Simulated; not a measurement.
**Simulated STM of Nb2COS MXene, 3 layers, AB**

Wanted: filled- and empty-state images of Nb2COS MXene, 3 layers, AB.

Program: an electronic-structure code. Level of theory: plane-wave DFT, r2SCAN-D4, built-in PAW, in the first sound run; inputs show where later runs differ. Results are calculated unless marked as measured.

Most raw output is cut from this account.

**1. Starting point**

The cell holds 15 atoms: 3 S, 6 Nb, 3 C and 3 O. Cell: a = 3.151 Å, b = 3.151 Å, c = 74.976 Å, α = 90.0°, β = 90.0°, γ = 120.0°. Vacuum lies along c.

Structure file:

```cif
data_structure
_symmetry_space_group_name_H-M 'P 1'
_symmetry_Int_Tables_number 1
_cell_length_a 3.1506
_cell_length_b 3.1506
_cell_length_c 74.9761
_cell_angle_alpha 90.000
_cell_angle_beta 90.000
_cell_angle_gamma 120.000
_cell_volume 644.52
loop_
_atom_site_label
_atom_site_type_symbol
_atom_site_fract_x
_atom_site_fract_y
_atom_site_fract_z
_atom_site_occupancy
S1 S 0.33333 0.66667 0.35345 1
Nb2 Nb 0.66667 0.33333 0.37682 1
C3 C 0.00000 0.00000 0.39340 1
Nb4 Nb 0.33333 0.66667 0.40998 1
O5 O 0.66667 0.33333 0.42492 1
S6 S 0.66667 0.33333 0.46426 1
Nb7 Nb 0.00000 0.00000 0.48764 1
C8 C 0.33333 0.66667 0.50422 1
Nb9 Nb 0.66667 0.33333 0.52080 1
O10 O 0.00000 0.00000 0.53574 1
S11 S 0.33333 0.66667 0.57508 1
Nb12 Nb 0.66667 0.33333 0.59846 1
C13 C 0.00000 0.00000 0.61504 1
Nb14 Nb 0.33333 0.66667 0.63162 1
O15 O 0.66667 0.33333 0.64655 1
```

**2. Relaxing the slab**

The starting cell is a guess, so the in-plane lattice and the atoms are relaxed first, with the slab cut off from its images along the normal.

File input.yaml:

```yaml
crystal:
  lattice:
    - [3.150576, 0.0, 0.0]
    - [-1.575288, 2.7284788526, 0.0]
    - [0.0, 0.0, 74.9760857744]
  atoms:
    - { symbol: S, position: [0.3333333333, 0.6666666667, 0.3534460318] }
    - { symbol: Nb, position: [0.6666666667, 0.3333333333, 0.3768228532] }
    - { symbol: C, position: [0.0, 0.0, 0.3934032514] }
    - { symbol: Nb, position: [0.3333333333, 0.6666666667, 0.4099836495] }
    - { symbol: O, position: [0.6666666667, 0.3333333333, 0.4249180913] }
    - { symbol: S, position: [0.6666666667, 0.3333333333, 0.4642639703] }
    - { symbol: Nb, position: [0.0, 0.0, 0.4876407917] }
    - { symbol: C, position: [0.3333333333, 0.6666666667, 0.5042211898] }
    - { symbol: Nb, position: [0.6666666667, 0.3333333333, 0.5208015879] }
    - { symbol: O, position: [0.0, 0.0, 0.5357360297] }
    - { symbol: S, position: [0.3333333333, 0.6666666667, 0.5750819087] }
    - { symbol: Nb, position: [0.6666666667, 0.3333333333, 0.5984587301] }
    - { symbol: C, position: [0.0, 0.0, 0.6150391283] }
    - { symbol: Nb, position: [0.3333333333, 0.6666666667, 0.6316195264] }
    - { symbol: O, position: [0.6666666667, 0.3333333333, 0.6465539682] }
  periodic: [true, true, false]
kpoints:
  mp_grid: { grid: [10, 10, 1] }
hamiltonian:
  xc: r2scan
  dispersion: d4
scf:
  occupations: { method: fermi_dirac, width: 0.05 }
  convergence: { dr2_threshold: 1.0e-09 }
relax:
  f_tol: 0.015
  max_steps: 90
  cell: {}
output:
  write_potential: true
  write_density: true
  volumetric_format: npy
```

On the command line:

```bash
dft run input.yaml --threads 4 --pin off --max-ram 12288MiB --backend cpu --events-out ev --progress --plain --runs-dir out
```

Wall time 7.6 min (4 threads of Arm Neoverse V1, shared host); peak memory 2.9 GiB.

Step by step:

```csv
step,energy less that of the first step (eV),largest force component (eV/Å),volume (Å³)
1,0.0000,1.2928,644.52
2,-0.3013,0.5800,670.35
3,-0.3907,0.2549,663.98
4,-0.4022,0.0363,660.76
5,-0.4030,0.0091,661.48
6,-0.4034,0.0089,661.67
7,-0.4035,0.0055,661.62
8*,-0.4058,0.0055,661.62
```

Relaxation steps marked * repeat the geometry before them on a plane-wave basis chosen anew for their cell, so energy and pressure can jump there.

The run keeps the 6 symmetry operations that it works with, so distortions that break them were not tested.

```csv
cell as run,before,after,change
a (Å),3.151,3.192,+1.3 %
b (Å),3.151,3.192,+1.3 %
```

The atoms that moved most (Å, along periodic axes as changes of fractional coordinates times the final cell, across vacuum about the mean position):

```csv
atom,dx,dy,dz,length
O15,0.000,0.000,-0.302,0.302
S6,0.000,0.000,0.269,0.269
Nb14,0.000,0.000,-0.205,0.205
C13,0.000,0.000,-0.194,0.194
Nb12,0.000,0.000,-0.183,0.183
Nb7,0.000,0.000,0.163,0.163
S1,0.000,0.000,0.154,0.154
C8,0.000,0.000,0.151,0.151
```

This step gave:

| Property | Result |
| --- | --- |
| energy at zero smearing | -32574.3145 eV |

The lattice constant a goes from 3.151 to 3.192 Å.

**3. Band densities for the images**

This step: plane-wave DFT, r2SCAN-D4, built-in PAW; Tersoff-Hamann images.

In the Tersoff-Hamann model the current follows the density of the states between the Fermi level and the bias, at the tip's place. That density is a faint tail, so the mesh is dense, empty bands are added and converged tightly, and narrow windows give the spectrum.

The cell differs from the one that the last finished run ended in (c 74.976 → 38.520 Å).

File input.yaml:

```yaml
crystal:
  lattice:
    - [3.1921195702, 0.0, 0.0]
    - [-1.5960597851, 2.7644566397, 0.0]
    - [0.0, 0.0, 38.5199768759]
  atoms:
    - { symbol: S, position: [0.3333333333, 0.6666666667, 0.2206647223] }
    - { symbol: Nb, position: [0.6666666667, 0.3333333333, 0.2634433705] }
    - { symbol: C, position: [0.0, 0.0, 0.2953953418] }
    - { symbol: Nb, position: [0.3333333333, 0.6666666667, 0.3273875664] }
    - { symbol: O, position: [0.6666666667, 0.3333333333, 0.3539106297] }
    - { symbol: S, position: [0.6666666667, 0.3333333333, 0.4393346673] }
    - { symbol: Nb, position: [0.0, 0.0, 0.4821007389] }
    - { symbol: C, position: [0.3333333333, 0.6666666667, 0.5140526255] }
    - { symbol: Nb, position: [0.6666666667, 0.3333333333, 0.5460176582] }
    - { symbol: O, position: [0.0, 0.0, 0.5725401186] }
    - { symbol: S, position: [0.3333333333, 0.6666666667, 0.6461152205] }
    - { symbol: Nb, position: [0.6666666667, 0.3333333333, 0.6888208877] }
    - { symbol: C, position: [0.0, 0.0, 0.7208043428] }
    - { symbol: Nb, position: [0.3333333333, 0.6666666667, 0.7527940691] }
    - { symbol: O, position: [0.6666666667, 0.3333333333, 0.7793352777] }
kpoints:
  mp_grid: { grid: [24, 24, 1] }
hamiltonian:
  xc: r2scan
  dispersion: d4
scf:
  occupations: { method: fermi_dirac, width: 0.05 }
  convergence: { dr2_threshold: 1.0e-09 }
  n_extra_bands: 24
efield:
  axis: 3
  dipole_correction: true
  ramp_position: 0.97
  ramp_width: 0.06
output:
  band_densities:
    - { e_range: [-0.8, 0] }
    - { e_range: [-2.0, 0] }
    - { e_range: [-3.0, 0] }
    - { e_range: [0, 0.8] }
    - { e_range: [0, 2.0] }
    - { e_range: [0, 3.0] }
    - { e_range: [-3.0, -2.8] }
    - { e_range: [-2.8, -2.6] }
    - { e_range: [-2.6, -2.4] }
    - { e_range: [-2.4, -2.2] }
    - { e_range: [-2.2, -2.0] }
    - { e_range: [-2.0, -1.8] }
    - { e_range: [-1.8, -1.6] }
    - { e_range: [-1.6, -1.4] }
    - { e_range: [-1.4, -1.2] }
    - { e_range: [-1.2, -1.0] }
    - { e_range: [-1.0, -0.8] }
    - { e_range: [-0.8, -0.6] }
    - { e_range: [-0.6, -0.4] }
    - { e_range: [-0.4, -0.2] }
    - { e_range: [-0.2, 0.0] }
    - { e_range: [0.0, 0.2] }
    - { e_range: [0.2, 0.4] }
    - { e_range: [0.4, 0.6] }
    - { e_range: [0.6, 0.8] }
    - { e_range: [0.8, 1.0] }
    - { e_range: [1.0, 1.2] }
    - { e_range: [1.2, 1.4] }
    - { e_range: [1.4, 1.6] }
    - { e_range: [1.6, 1.8] }
    - { e_range: [1.8, 2.0] }
    - { e_range: [2.0, 2.2] }
    - { e_range: [2.2, 2.4] }
    - { e_range: [2.4, 2.6] }
    - { e_range: [2.6, 2.8] }
    - { e_range: [2.8, 3.0] }
  band_residual_tolerance: 0.0001
  dos: { projected: true, e_range: [-5, 4] }
  write_potential: true
  write_density: true
  volumetric_format: npy
```

Run time: 4.5 min. Hardware: 4 threads; peak memory 3.2 GiB; 18 min of CPU time.

Numbers from this step:

| Item | Value |
| --- | --- |
| energy at zero smearing | -32574.3099 eV |
| work function, upper face | 5.564 eV |
| work function, lower face | 5.625 eV |
| dipole along the normal | 0.002969 e·Å |
| decay constant at -0.8 V | 1.420 Å⁻¹ |
| decay constant at -2 V | 1.475 Å⁻¹ |
| decay constant at -3 V | 1.502 Å⁻¹ |
| decay constant at +0.8 V | 1.248 Å⁻¹ |
| decay constant at +2 V | 1.230 Å⁻¹ |
| decay constant at +3 V | 1.043 Å⁻¹ |
| step between the vacuum levels | -0.06089 eV |

Tip height over the top atom over a1 and a2. Constant current at the density 1.705e-06 e/Å^3, sample bias +0.8 V.

Values in Å, 12 rows by 16 columns, each cell a mean:
```
3.46 3.47 3.47 3.48 3.48 3.49 3.49 3.50 3.49 3.49 3.49 3.48 3.48 3.47 3.47 3.46
3.47 3.47 3.47 3.47 3.48 3.48 3.48 3.48 3.48 3.48 3.48 3.47 3.47 3.47 3.47 3.47
3.48 3.48 3.48 3.47 3.47 3.47 3.47 3.47 3.47 3.47 3.48 3.48 3.48 3.49 3.49 3.49
3.49 3.49 3.48 3.47 3.46 3.46 3.46 3.47 3.47 3.48 3.49 3.50 3.50 3.51 3.51 3.50
3.50 3.49 3.48 3.47 3.46 3.46 3.47 3.48 3.49 3.50 3.51 3.52 3.53 3.53 3.52 3.52
3.51 3.49 3.48 3.47 3.47 3.47 3.48 3.49 3.51 3.52 3.54 3.54 3.54 3.54 3.53 3.52
3.51 3.49 3.48 3.47 3.47 3.48 3.50 3.51 3.53 3.54 3.55 3.56 3.56 3.55 3.54 3.52
3.50 3.49 3.48 3.47 3.48 3.49 3.51 3.53 3.54 3.55 3.56 3.56 3.56 3.55 3.53 3.52
3.49 3.48 3.47 3.48 3.49 3.50 3.52 3.54 3.55 3.56 3.56 3.56 3.55 3.54 3.52 3.50
3.48 3.47 3.47 3.48 3.49 3.51 3.53 3.54 3.55 3.55 3.55 3.55 3.53 3.52 3.50 3.49
3.47 3.47 3.47 3.48 3.49 3.51 3.52 3.53 3.54 3.54 3.53 3.52 3.51 3.50 3.48 3.47
3.46 3.46 3.47 3.48 3.49 3.50 3.51 3.51 3.52 3.51 3.51 3.50 3.49 3.48 3.47 3.47
```
Columns: a1 from 0 to 0.958; rows upwards: a2 from 0 to 0.958.

Tip height over the top atom over a1 and a2. Constant current at the density 5.488e-06 e/Å^3, sample bias +2 V.

Ten even steps from '0' (3.446 Å) to '9' (3.539 Å):
```
000123456677776654321000
001234567788877654321000
112345677888877654321100
123456778898877654321111
234567889999887654322222
345678899999887654332223
456778999999877654433334
567789999999877655444445
667889999998876655544555
678899999998876665555566
778889999888776666666666
778888888887776666666667
777778877777776666666677
667777777666667777777666
666666666666667777776666
555555555566667777766665
444444445556667777666555
333333344556667776665544
222222334456667766654433
111112234456667666544322
100112234556666665543221
000012234566676665432210
000012345566776655432100
000112345667776654321100
```
Columns: a1 from 0 to 0.958; rows upwards: a2 from 0 to 0.958.

Tip height over the top atom over a1 and a2. Constant current at the density 5.348e-07 e/Å^3, sample bias -0.8 V.

Values in Å, 12 rows by 16 columns, each cell a mean:
```
3.49 3.49 3.49 3.48 3.48 3.48 3.48 3.48 3.48 3.48 3.48 3.48 3.48 3.49 3.49 3.49
3.49 3.48 3.48 3.47 3.46 3.46 3.45 3.45 3.45 3.46 3.47 3.47 3.48 3.49 3.49 3.49
3.49 3.48 3.47 3.45 3.44 3.43 3.43 3.43 3.44 3.45 3.47 3.48 3.49 3.50 3.50 3.50
3.49 3.48 3.46 3.44 3.43 3.42 3.42 3.43 3.45 3.46 3.48 3.50 3.51 3.52 3.52 3.51
3.50 3.48 3.45 3.44 3.43 3.42 3.43 3.45 3.47 3.49 3.51 3.52 3.53 3.54 3.53 3.52
3.50 3.48 3.45 3.44 3.44 3.44 3.46 3.48 3.50 3.52 3.54 3.55 3.55 3.55 3.54 3.52
3.50 3.48 3.46 3.45 3.45 3.46 3.48 3.50 3.53 3.55 3.56 3.57 3.56 3.56 3.54 3.52
3.49 3.48 3.47 3.47 3.47 3.49 3.51 3.53 3.55 3.56 3.57 3.57 3.57 3.56 3.54 3.52
3.49 3.48 3.48 3.48 3.49 3.51 3.53 3.54 3.56 3.57 3.57 3.57 3.56 3.55 3.53 3.51
3.49 3.49 3.49 3.49 3.51 3.52 3.53 3.54 3.55 3.56 3.56 3.55 3.54 3.53 3.51 3.50
3.49 3.49 3.49 3.50 3.51 3.52 3.53 3.53 3.54 3.54 3.53 3.53 3.52 3.51 3.50 3.49
3.49 3.49 3.49 3.49 3.50 3.50 3.51 3.51 3.51 3.51 3.51 3.50 3.50 3.49 3.49 3.49
```
Columns: a1 from 0 to 0.958; rows upwards: a2 from 0 to 0.958.

Tip height over the top atom over a1 and a2. Constant current at the density 2.155e-06 e/Å^3, sample bias -3 V.

Ten even steps from '_' (3.37 Å) to '@' (3.60 Å):
```
================================================
================--------------==================
==========--------::::::::--------==========++++
++======----::::::......::::::----======++++++++
++====----::::............::::----====++++++++++
++====--::::..__________..::::--====++++++**++++
++====--::..____________..::--====++++********++
++==----::..__________..::----==++******##******
++==--::....________....::--==++****########****
++==--::....______....::--==++**####%%%%%%####**
++==--::....____....::--==++**##%%%%%%%%%%%%##**
++==--::::......::::--==++**##%%%%%%@@%%%%%%##**
++==----::::::::----==++**##%%%%@@@@@@@@%%%%##**
++==----::::::----==++**##%%%%@@@@@@@@@@%%%%##**
++====--------====++**##%%%%@@@@@@@@@@@@%%%%##**
++====------====++**##%%%%@@@@@@@@@@@@@@%%%%##**
++============++****##%%%%@@@@@@@@@@@@%%%%##****
++==========++++**##%%%%@@@@@@@@@@@@@@%%%%##**++
++========++++****##%%%%%%@@@@@@@@%%%%%%##****++
++======++++++**####%%%%%%%%%%%%%%%%%%####**++++
========++++******####%%%%%%%%%%%%####******++++
======++++++++******##############******++++++++
======++++++++++********************++++++++++==
========++++++++++++++++++++++++++++++++++======
```
Columns: a1 from 0 to 0.958; rows upwards: a2 from 0 to 0.958.

Density over a1 and a2. Constant height 3.5 Å over the top atom, sample bias +3 V.

Ten even steps from '0' (1.55 × 1e-5 e/Å³) to '9' (1.80 × 1e-5 e/Å³):
```
000122345566665543221000
001123445666665443211000
011233455666655433211000
122334556666655433221111
223345556666555433222222
334455566666555443332223
444555666666555444333333
555566666666655554444444
556666666666665555555555
666666666666666666666666
666666666666667777777777
666665556666677788888777
666555555666778889988877
655555555567788999998877
554444445567789999998776
544333445567889999988765
433333344567899999987654
322222334567899999876543
221122334567889988765433
111112234567888887654322
000012234567788776543221
000012234567777765432210
000012334567777654332100
000012345566666554321000
```
Columns: a1 from 0 to 0.958; rows upwards: a2 from 0 to 0.958.

The local density of states 4 A over the top atom by energy, zero at the Fermi level; values in e/(Å³ eV):

```csv
energy (eV),mean over the cell,over O (atom 15),over Nb (atom 14),over C (atom 13)
-2.90,6.3e-8,1.1e-7,3.3e-8,5.2e-8
-2.50,1.6e-7,2.0e-7,1.2e-7,1.5e-7
-2.10,2.2e-7,2.7e-7,1.8e-7,2.1e-7
-1.70,1.2e-7,1.4e-7,9.1e-8,1.1e-7
-1.30,1.6e-7,2.1e-7,1.2e-7,1.7e-7
-0.90,1.7e-7,2.1e-7,1.3e-7,1.8e-7
-0.50,1.6e-7,1.9e-7,1.3e-7,1.7e-7
-0.10,2.5e-7,2.7e-7,2.3e-7,2.4e-7
0.10,6.5e-7,7.1e-7,6.0e-7,6.3e-7
0.50,7.0e-7,7.7e-7,6.6e-7,6.8e-7
0.90,9.6e-7,1.0e-6,9.6e-7,9.0e-7
1.30,1.1e-6,9.3e-7,1.3e-6,9.9e-7
1.70,1.1e-6,1.0e-6,1.3e-6,1.1e-6
2.10,6.8e-7,7.5e-7,7.1e-7,6.0e-7
2.50,1.1e-6,1.3e-6,1.1e-6,9.5e-7
2.90,1.3e-5,1.3e-5,1.3e-5,1.3e-5
```

States from -2 to 0 eV. The planar mean of the window's density by height over the top atom:

```csv
height over the top atom (Å),planar mean of the window's density (e/Å³)
1.50,6.9e-4
1.75,3.1e-4
2.00,1.4e-4
2.25,6.4e-5
2.50,2.9e-5
2.75,1.4e-5
3.00,6.4e-6
3.25,3.0e-6
3.50,1.4e-6
3.75,6.7e-7
4.00,3.2e-7
4.25,1.5e-7
4.50,7.4e-8
4.75,3.6e-8
5.00,1.7e-8
5.25,8.6e-9
5.50,4.2e-9
5.75,2.1e-9
6.00,1.0e-9
6.25,5.2e-10
6.50,2.6e-10
6.75,1.3e-10
7.00,6.6e-11
```

Projected DOS per atom over height of the atomic layer and energy from the Fermi level. Layers: S Nb C Nb O S Nb C Nb O S Nb C Nb O from below.

Ten even steps from '0' (0.09 states/eV) to '9' (3.28 states/eV), each cell a mean:
```
020100201002010
030100301003010
290512905029051
141601416004160
010200102001020
030700307003070
030400304003040
010100101001010
010100101001010
010100101001010
000000000000000
010100101001010
000000000000000
100001000010000
210002100021000
300004100030000
401004000040100
100001000010000
110011100111001
343132431334313
122121221312213
322122221222212
```
Columns: height of the atomic layer (Å) from 8.5 to 30.0 (not evenly spaced); rows upwards: energy from the Fermi level (eV) from -4.97 to 3.92.

Band density in the ca plane at fractional y = 0.333, with atoms of Nb and O and S within 0.2 Å of it.

Values in units of 1e-2 Å⁻³, 5 rows by 16 columns, each cell a mean:
```
0.0 0.0 0.0 0.0 0.1 0.3 1.4 3.8 2.2 1.2 1.3 1.4 0.2 1.5 2.5 0.8
0.0 0.0 0.0 0.0 0.0 0.1 2.6 4.9 3.9 0.7 4.5 5.0 0.3 2.2 1.3 0.4
0.0 0.0 0.0 0.0 0.1 0.4 1.4 3.9 2.2 1.2 1.4 1.5 0.2 1.5 2.4 0.8
0.0 0.0 0.0 0.0 0.2 1.0 1.0 1.3 1.3 1.7 2.0 0.2 0.1 0.4 0.8 2.0
0.0 0.0 0.0 0.0 0.2 1.0 1.0 1.3 1.3 1.7 2.0 0.2 0.1 0.3 0.7 2.1
```
Columns run along c (16.0 Å, from fractional 0.07 to 0.49 of the cell), rows up along a (3.2 Å). Atoms in or near the plane, at fractional coordinates: Nb at (0.26, 0.67), O at (0.35, 0.67), S at (0.44, 0.67).

[end of part 1 of 2]

[Logs are printed without paths, hosts, clocks, repeated set-up lines and the standing remarks that a program may print on its own settings, such as how far it seeks lower states.]

[Hosts, paths, dates, database ids (printed as entryN), source tags and the programs' standing remarks are cut or masked in the printed files.]
